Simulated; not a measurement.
# Structural relaxation of generalised stacking fault on (111) (glide set) of a Ge-Sn solid solution (48 atoms)

Wanted: the relaxed structure of generalised stacking fault on (111) (glide set) of a Ge-Sn solid solution (48 atoms) and its electronic structure.

Program: an electronic-structure code. Level of theory: Kohn-Sham DFT, PBE, PAW (set soft_2), plane waves. Results are calculated unless marked as measured.

### Step 1. Set-up

The cell holds 48 atoms: 34 Ge and 14 Sn. Cell: a = 8.334 Å, b = 7.218 Å, c = 20.526 Å, α = 90.0°, β = 88.1°, γ = 90.0°. It derives from Ge and Sn. Diamond-structure Ge lattice (a = 5.8932 Å, the value set for the mixture), cell with z along [111], 2 x 1 x 2 periods; the third cell vector is tilted by 0.167 of 1/2[1-10] and lengthened by 0.1 Å, so the cell holds one fault (glide set); displaced by a Gaussian of 0.01 Å; 14 of 48 Ge sites given to Sn at random (lattice constant by Vegard's rule between Ge and Sn).

Before any run, some limits are plain. Atoms were free to move along the slip, so the relaxation can undo part or all of it. The host structure and its lattice constant were typed by rule, without a check against the phase diagram.

### Step 2. Single point at the start

The forces at the start show how far the geometry lies from a minimum of this functional.

Input file input.yaml:

```yaml
crystal:
  lattice:
    - [8.33424, 0.0, 0.0]
    - [0.0, 7.21767, 0.0]
    - [0.69449, 0.0, 20.51464]
  atoms:
    - { symbol: Ge, position: [0.75048, 0.50103, 0.02077] }
    - { symbol: Sn, position: [0.73688, 0.4986, 0.14553] }
    - { symbol: Sn, position: [0.73658, 0.83367, 0.1874] }
    - { symbol: Ge, position: [0.72448, 0.83482, 0.31122] }
    - { symbol: Sn, position: [0.25011, 0.50103, 0.01994] }
    - { symbol: Ge, position: [0.23915, 0.49779, 0.14474] }
    - { symbol: Ge, position: [0.23237, 0.83304, 0.18564] }
    - { symbol: Ge, position: [0.22313, 0.83305, 0.31065] }
    - { symbol: Ge, position: [0.49912, 0.99911, 0.02025] }
    - { symbol: Ge, position: [0.4885, 0.00075, 0.14518] }
    - { symbol: Sn, position: [0.48221, 0.33213, 0.1864] }
    - { symbol: Ge, position: [0.47315, 0.33385, 0.31087] }
    - { symbol: Sn, position: [0.46808, 0.6677, 0.35283] }
    - { symbol: Sn, position: [0.45863, 0.66689, 0.477] }
    - { symbol: Ge, position: [0.72011, 0.16778, 0.35196] }
    - { symbol: Ge, position: [0.7092, 0.16841, 0.47635] }
    - { symbol: Ge, position: [0.70599, 0.50112, 0.51825] }
    - { symbol: Ge, position: [0.69727, 0.49768, 0.6422] }
    - { symbol: Ge, position: [0.69119, 0.83282, 0.6847] }
    - { symbol: Ge, position: [0.68166, 0.83268, 0.80758] }
    - { symbol: Ge, position: [0.99848, 0.9994, 0.02117] }
    - { symbol: Sn, position: [0.98903, 0.998, 0.14516] }
    - { symbol: Ge, position: [0.9828, 0.33286, 0.18689] }
    - { symbol: Ge, position: [0.97368, 0.33302, 0.31095] }
    - { symbol: Ge, position: [0.97115, 0.66652, 0.35154] }
    - { symbol: Ge, position: [0.96011, 0.66918, 0.47727] }
    - { symbol: Sn, position: [0.22072, 0.16598, 0.35245] }
    - { symbol: Ge, position: [0.21006, 0.16681, 0.47619] }
    - { symbol: Ge, position: [0.2075, 0.50097, 0.51887] }
    - { symbol: Ge, position: [0.1969, 0.49984, 0.64216] }
    - { symbol: Ge, position: [0.19265, 0.83519, 0.68362] }
    - { symbol: Ge, position: [0.1807, 0.83298, 0.80869] }
    - { symbol: Ge, position: [0.45738, 0.00089, 0.51829] }
    - { symbol: Ge, position: [0.44817, 0.0002, 0.64123] }
    - { symbol: Ge, position: [0.44379, 0.33363, 0.6841] }
    - { symbol: Ge, position: [0.43235, 0.33514, 0.80907] }
    - { symbol: Ge, position: [0.4287, 0.6653, 0.85071] }
    - { symbol: Ge, position: [0.41688, 0.66656, 0.97492] }
    - { symbol: Sn, position: [0.67876, 0.16605, 0.8504] }
    - { symbol: Sn, position: [0.66955, 0.16723, 0.97492] }
    - { symbol: Sn, position: [0.95656, 0.99876, 0.51824] }
    - { symbol: Sn, position: [0.94816, 0.99976, 0.64201] }
    - { symbol: Sn, position: [0.94245, 0.3331, 0.68388] }
    - { symbol: Ge, position: [0.93211, 0.33313, 0.80772] }
    - { symbol: Sn, position: [0.9297, 0.66667, 0.84966] }
    - { symbol: Ge, position: [0.91646, 0.66691, 0.97539] }
    - { symbol: Ge, position: [0.17779, 0.16733, 0.85016] }
    - { symbol: Ge, position: [0.17046, 0.16854, 0.9739] }
kpoints:
  mp_grid: { grid: [2, 2, 1] }
hamiltonian:
  xc: pbe
scf:
  occupations: { method: gaussian, width: 0.025 }
output:
  forces: true
```

Run with:

```
$ dft run input.yaml --threads 4 --pin off --max-ram 8192MiB --backend cpu --events-out ev --progress --plain --runs-dir out
```

Numbers of over 12 decimals in the logs are rounded to 6 here.

Output:

```text
Engine: dft, aarch64-unknown-linux-gnu
Pseudopotentials: kind: paw
Pseudopotential: Ge, paw, valence charge 14, recommended cutoff 420 eV (normal), Ge.paw
Pseudopotential: Sn, paw, valence charge 14, recommended cutoff 420 eV (normal), Sn.paw
[... 5 lines on functional and potentials left out ...]
Crystal: 48 atoms, lattice volume = 1234.033 Å³
Basis set: ecut = 420 eV, 24125 PW (Γ), exchange–correlation on 120×100×288 points (8 copies of the dense FFT grid, shifted against one another)
Bands: 384, of which v1, the nominal top of the filled ones, is band 336 counted from 1 (335 counted from 0)
Symmetry: 1 space group operations
Space group: P1 (ITA 1), of the structure as read, at distance tolerance 1.1e-4 Å
k-points: 4
[... 5 lines on functional and potentials left out ...]
Initial density: superposition of atomic densities (neutral atoms: chi_scale 0, normalization atom), corrected by the library's trained network
Initial wavefunctions: pseudopotential atomic-orbital guess
Functional: x = pbe(κ = 0.804, μ = 0.219515), c = pbe(β = 0.066725)
SCF iter   1: F=—  HF=-230351.522611 eV  |F-HF|=—  |Δ(HF+E_count)|=         —  Δρ=2.46e-3  dr2=1.02e0  ethr=1.77e-3  ⟨swp⟩=6.0  Hψ=5554  notcnv=0  defer=46
preconditioner: auto → LDOS  [insulator: Δε(μ)=0.078 eV  Ē_g=20.865 eV  σ=0.025 eV  W_gap=0.97  n_scr=320 (ndim 8)  ℏωp=27.4 eV  f_vac=0.073  D(μ)=2.06/eV (n_scr^D=2)  ε∞_Penn≈2.7  β→1.0]
SCF iter   2: F=—  HF=-230351.588198 eV  |F-HF|=—  |Δ(HF+E_count)|=   6.56e-2  Δρ=2.53e-3  dr2=1.80e0  ethr=1.52e-4  ⟨swp⟩=2.8  Hψ=1904  notcnv=0  defer=166
SCF iter   3: F=—  HF=-230351.466084 eV  |F-HF|=—  |Δ(HF+E_count)|=   1.22e-1  Δρ=4.99e-4  dr2=2.03e-2  ethr=1.52e-4  ⟨swp⟩=4.2  Hψ=1634  notcnv=0  defer=166
SCF iter   4: F=—  HF=-230351.464317 eV  |F-HF|=—  |Δ(HF+E_count)|=   1.77e-3  Δρ=2.55e-4  dr2=8.97e-3  ethr=3.02e-6  ⟨swp⟩=2.0  Hψ=2358  notcnv=0  defer=165
SCF iter   5: F=—  HF=-230351.463994 eV  |F-HF|=—  |Δ(HF+E_count)|=   3.24e-4  Δρ=9.30e-5  dr2=6.55e-4  ethr=1.33e-6  ⟨swp⟩=1.5  Hψ=1376  notcnv=0  defer=165
SCF iter   6: F=—  HF=-230351.463948 eV  |F-HF|=—  |Δ(HF+E_count)|=   4.52e-5  Δρ=4.13e-5  dr2=1.39e-4  ethr=9.75e-8  ⟨swp⟩=2.0  Hψ=2031  notcnv=0  defer=165
SCF iter   7: F=—  HF=-230351.463927 eV  |F-HF|=—  |Δ(HF+E_count)|=   2.11e-5  Δρ=1.88e-5  dr2=1.45e-5  ethr=2.07e-8  ⟨swp⟩=2.0  Hψ=2662  notcnv=0  defer=165
SCF iter   8: F=—  HF=-230351.463535 eV  |F-HF|=—  |Δ(HF+E_count)|=   3.92e-4  Δρ=1.19e-5  dr2=1.20e-5  ethr=2.16e-9  ⟨swp⟩=2.0  Hψ=2744  notcnv=0  defer=165
SCF iter   9: F=—  HF=-230351.463535 eV  |F-HF|=—  |Δ(HF+E_count)|=   2.70e-7  Δρ=6.94e-6  dr2=2.96e-6  ethr=1.79e-9  ⟨swp⟩=2.0  Hψ=1377  notcnv=0  defer=165
SCF iter  10: F=—  HF=-230351.463535 eV  |F-HF|=—  |Δ(HF+E_count)|=   2.14e-7  Δρ=2.64e-6  dr2=3.25e-7  ethr=4.41e-10  ⟨swp⟩=2.0  Hψ=1620  notcnv=0  defer=165
SCF iter  11: F=-230351.463535 eV  HF=-230351.463535 eV  |F-HF|=5.15e-8  |Δ(HF+E_count)|=   3.31e-8  Δρ=1.17e-6  dr2=6.46e-8  ethr=1.49e-11  ⟨swp⟩=4.0  Hψ=4626  notcnv=0
SCF 1 converged in 11 iterations: F = -230351.463535 eV  dr2 = 6.46e-8
  greatest PAW one-centre occupation: 0.999 electrons in one spin orbital (limit 2), on the Ge atom at site 37 (counted from 0), in its partial waves of l = 2
SCF converged after 11 iterations
Free energy (F): -230351.463535 eV
Harris-Foulkes:  -230351.463535 eV  (|F-HF|=5.15e-8)
Internal energy: -230351.456388 eV  (E = F + TS)
E sigma→0 (E₀):  -230351.459961 eV
Entropy (-TS):   -0.007147 eV (-0.149 meV/atom)
Fermi energy:    8.377142 eV
--- Per-component energies (eV) ---
  E_band       = -6805.982773
  E_kinetic    = 6440.724333
  E_local      = -101242.170136  (includes V_loc(G=0)·N_el)
  E_nonlocal   = 13770.484252
  E_hartree    = 46699.232296
  E_xc         = -7927.420558
  E_vxc        = -3546.456724  (∫ρ·V_xc dr)
  E_paw        = -126595.056958  (= ΣΔE_a)
  E_vpaw       = -15627.045490  (= ΣTr[D̂ρ^β])
  E_aug_tail   = 0.010916  (compensation charges beyond the density's cutoff)
  E_ewald      = -61497.260534
  E_smearing   = -0.007147  (= −TS)
  E_closure    = 0.000000  (closes the sum)
  Σ components = -230351.463535   (vs F -230351.463535, Δ=0.00e0)
--- Forces (eV/Å), atoms counted from 1 ---
  atom   1  Ge    -5.11450735    -3.57154442     2.18239831
  atom   2  Sn     1.26951804    -0.61947888    -1.24374895
  atom   3  Sn    -1.53857280     0.66466296     0.98703471
  atom   4  Ge     0.80597974     0.47636258     0.90328564
  atom   5  Sn    -8.82981732    -6.83747491     4.75052300
  atom   6  Ge    -1.37758780     0.67472865     0.70397586
  atom   7  Ge     1.40945331    -0.74020851     0.51458794
  atom   8  Ge    -0.98280594    -0.55314364    -0.96235160
  atom   9  Ge    -8.48100302    -6.64409325     4.95672640
  atom  10  Ge    -1.09621543    -0.87284040    -0.88043052
  atom  11  Sn    -1.16802187    -0.84258650     0.68051105
  atom  12  Ge     1.00589251    -0.54617992     0.33966956
  atom  13  Sn     0.24373534    -0.02027707    -1.80008916
  atom  14  Sn     0.15439280     0.07193762     1.72916618
[...]
atom  47  Ge     0.12252941    -0.01373974    -0.05675916
  atom  48  Ge     4.23570415     2.27369785    -2.40571066
  max |Σ_I F_I| component: 1.64e-5 eV/Å
```

Wall time 83 s (4 threads of Arm Neoverse N1, shared host); peak memory 5.3 GiB; 5.5 min of CPU time.

The column dr2 measures how far the density is from self-consistency, as an energy; F and HF (Harris–Foulkes) agree once it is small.

The program notes that it cut back its work space to fit the memory limit.

The run gave:

```yaml
free_energy: -230351.4635 eV
free_energy_per_atom: -4798.9888 eV/atom
scf_cycles: 11
r_m_s_force_component: 2.353 eV/Å
longest_force: 13.24 eV/Å
fermi_energy: 8.377 eV
```

The r.m.s. force component of 2.4 eV/Å sets the starting point.

Neighbours are counted within 2.93 Å (Ge-Ge), 3.03 Å (Ge-Sn), 2.84 Å (Sn-Sn).

Length of the force by element and coordination:

```csv
element,coordination,atoms,mean length of the force (eV/Å),spread,least,most
Ge,all,34,2.37,3.07,0.0826,13.2
Ge,3,6,8.28,3.11,5.38,13.2
Ge,4,28,1.10,0.522,0.0826,1.69
Sn,all,14,2.94,3.44,0.091,12.1
Sn,3,2,11.2,0.925,10.3,12.1
Sn,4,12,1.56,0.614,0.091,2.15
```

### Step 3. Relaxation

With the cell held, the atoms are moved downhill towards a nearby minimum.

input.yaml, as its differences from that of step 2:

```diff
@@ -15 +15,4 @@
   forces: true
+relax:
+  f_tol: 0.05
+  max_steps: 83
```

Output:

```text
[...]
Crystal: 48 atoms, lattice volume = 1234.033 Å³
Basis set: ecut = 420 eV, 24125 PW (Γ), exchange–correlation on 120×100×288 points (8 copies of the dense FFT grid, shifted against one another)
Bands: 404, of which v1, the nominal top of the filled ones, is band 336 counted from 1 (335 counted from 0)
Symmetry: 1 space group operations
[...]
k-points: 4
[...]
SCF iter   1: F=—  HF=-230351.523287 eV  |F-HF|=—  |Δ(HF+E_count)|=         —  Δρ=2.47e-3  dr2=1.02e0  ethr=1.77e-3  ⟨swp⟩=6.0  Hψ=5854  notcnv=0  defer=79
[...]
SCF iter   7: F=-230351.463523 eV  HF=-230351.463536 eV  |F-HF|=1.33e-5  |Δ(HF+E_count)|=   3.31e-6  Δρ=1.88e-5  dr2=1.51e-5  ethr=9.30e-9  ⟨swp⟩=2.5  Hψ=5578  notcnv=0
SCF 1 converged in 7 iterations: F = -230351.463523 eV  dr2 = 1.51e-5
[...]
relax step   1: F+E_penalty+E_count = -230351.46352313 eV  Δ(F+E_penalty+E_count) = +0.000e0 eV  max|allowed force component| = 9.175e0 eV/Å  Δτ_max = 0.0000 Å  (7 SCF iters, dr2 threshold 6.25e-5 eV, accepted)
[...]
relax step   2: F+E_penalty+E_count = -230359.13908410 eV  Δ(F+E_penalty+E_count) = -7.676e0 eV  max|allowed force component| = 3.054e0 eV/Å  Δτ_max = 0.1949 Å  (6 SCF iters, dr2 threshold 1.00e-4 eV, accepted)
[...]
relax step   3: F+E_penalty+E_count = -230363.11145319 eV  Δ(F+E_penalty+E_count) = -3.972e0 eV  max|allowed force component| = 1.391e0 eV/Å  Δτ_max = 0.1945 Å  (6 SCF iters, dr2 threshold 1.00e-4 eV, accepted)
relax step   4: F+E_penalty+E_count = -230364.00473923 eV  Δ(F+E_penalty+E_count) = -8.933e-1 eV  max|allowed force component| = 5.647e-1 eV/Å  Δτ_max = 0.2000 Å  (7 SCF iters, dr2 threshold 1.00e-4 eV, accepted)
relax step   5: F+E_penalty+E_count = -230364.14086268 eV  Δ(F+E_penalty+E_count) = -1.361e-1 eV  max|allowed force component| = 4.991e-2 eV/Å  Δτ_max = 0.1105 Å  (7 SCF iters, dr2 threshold 5.25e-5 eV, accepted)
[...]
relax step   6: F+E_penalty+E_count = -230364.14088097 eV  Δ(F+E_penalty+E_count) = -1.830e-5 eV  max|allowed force component| = 4.967e-2 eV/Å  Δτ_max = 0.0000 Å  (6 SCF iters, accepted)
SCF converged after 6 iterations
Free energy (F): -230364.140881 eV
[...]
Internal energy: -230364.140751 eV  (E = F + TS)
E sigma→0 (E₀):  -230364.140816 eV
Entropy (-TS):   -0.000130 eV (-0.003 meV/atom)
Fermi energy:    8.364251 eV
[...]
--- Forces (eV/Å), atoms counted from 1 ---
  atom   1  Ge     0.01696595    -0.01622438     0.00532744
  atom   2  Sn     0.00305436     0.00021995     0.02475263
  atom   3  Sn    -0.00440913    -0.00506132     0.00117917
  atom   4  Ge    -0.02281187     0.01884629    -0.01268367
  atom   5  Sn     0.03047542     0.00568877     0.01871390
  atom   6  Ge    -0.03494290    -0.01141217     0.00257115
  atom   7  Ge    -0.02331591     0.00332802    -0.01384807
  atom   8  Ge    -0.00209034     0.01079419    -0.00179825
  atom   9  Ge     0.04967272    -0.02917694     0.01040127
  atom  10  Ge    -0.02603165    -0.00331128     0.02042208
  atom  11  Sn     0.01480332    -0.01168895    -0.00227654
  atom  12  Ge    -0.00515587     0.02039084    -0.01962449
  atom  13  Sn     0.01987211    -0.01669533     0.00624225
  atom  14  Sn    -0.00998858     0.00718672    -0.00257528
[...]
atom  47  Ge    -0.00066208    -0.00527528    -0.00853525
  atom  48  Ge    -0.04179289     0.02124664    -0.01611433
  max |Σ_I F_I| component: 1.97e-5 eV/Å
--- Relaxed structure (6 steps of the walk, 6 accepted, 0 SCFs on fresh bases) ---
  F+E_penalty+E_count = -230364.14088097 eV   max|allowed force component| = 4.967e-2 eV/Å
  atoms:
    - { symbol: Ge, position: [0.707609, 0.521705, 0.011689] }
    - { symbol: Sn, position: [0.717990, 0.498569, 0.138453] }
    - { symbol: Sn, position: [0.703463, 0.850575, 0.190876] }
    - { symbol: Ge, position: [0.724782, 0.846895, 0.318077] }
[...]
- { symbol: Ge, position: [0.215293, 0.150708, 0.970031] }
```

Wall time 6.8 min (4 threads); peak memory 5.5 GiB.

Step by step:

```csv
step,energy less that of the first step (eV),largest force component (eV/Å)
1,0.0000,9.1745
2,-7.6756,3.0536
3,-11.6479,1.3913
4,-12.5412,0.5647
5,-12.6773,0.0499
6,-12.6774,0.0497
```

The atoms that moved most (Å):

```csv
atom,dx,dy,dz,length
Ge9,-0.454,-0.095,-0.042,0.466
Ge10,-0.391,-0.175,-0.135,0.449
Ge1,-0.364,0.149,-0.186,0.435
Sn5,-0.394,-0.066,-0.041,0.402
Ge48,0.371,-0.129,-0.079,0.401
Ge38,0.373,0.023,-0.058,0.378
Ge44,0.316,-0.067,0.151,0.357
Ge32,0.336,0.059,-0.045,0.344
```

The relaxation changed the energy by -264 meV/atom, and atoms moved by 0.25 Å r.m.s., 0.47 Å at most.

### Step 4. Structure statistics after relaxation

Density 5.56 g/cm³, 25.71 Å³ an atom.

g(r), total and by pair (bins of 0.1 Å):

```csv
r (Å),total,Ge-Ge,Ge-Sn,Sn-Sn
2.35,0.00,0.00,0.00,0.00
2.45,6.57,13.10,0.00,0.00
2.55,0.13,0.00,0.31,0.00
2.65,5.05,0.00,12.20,0.00
2.75,0.78,0.00,0.00,9.11
2.85,0.00,0.00,0.00,0.00
2.95,0.00,0.00,0.00,0.00
3.05,0.00,0.00,0.00,0.00
3.15,0.00,0.00,0.00,0.00
3.25,0.00,0.00,0.00,0.00
3.35,0.00,0.00,0.00,0.00
3.45,0.00,0.00,0.00,0.00
3.55,0.00,0.00,0.00,0.00
3.65,0.00,0.00,0.00,0.00
3.75,0.00,0.00,0.00,0.00
3.85,0.12,0.12,0.14,0.00
3.95,0.81,1.30,0.26,0.63
4.05,3.84,4.97,2.63,3.08
4.15,4.23,2.98,6.13,2.34
4.25,2.27,1.41,3.21,2.79
4.35,1.89,2.06,1.85,1.07
4.45,0.87,0.69,1.05,1.02
4.55,0.25,0.25,0.20,0.48
4.65,0.87,0.79,0.67,2.31
4.75,1.73,1.95,1.55,1.32
4.85,2.53,2.02,3.24,2.13
4.95,2.78,2.56,3.20,2.06
5.05,1.44,1.61,1.30,1.19
5.15,0.64,0.90,0.47,0.00
5.25,0.06,0.12,0.00,0.00
5.35,0.03,0.00,0.07,0.00
5.45,0.00,0.00,0.00,0.00
5.55,0.00,0.00,0.00,0.00
5.65,0.21,0.37,0.06,0.00
5.75,0.41,0.36,0.43,0.61
5.85,1.34,1.24,1.33,2.04
5.95,0.87,0.77,0.99,0.85
6.05,0.37,0.47,0.34,0.00
6.15,0.32,0.41,0.17,0.53
6.25,1.09,1.39,0.90,0.25
6.35,1.54,1.22,2.00,1.24
6.45,1.46,1.35,1.44,2.16
6.55,1.19,1.19,1.06,1.88
6.65,0.50,0.65,0.33,0.45
```

(Part 1 of 2 ends here.)

[Logs are printed without paths, hosts, clocks, repeated set-up lines and the standing remarks that a program may print on its own settings, such as how far it seeks lower states.]

[Hosts, paths, dates, database ids (printed as entryN), source tags and the programs' standing remarks are cut or masked in the printed files.]
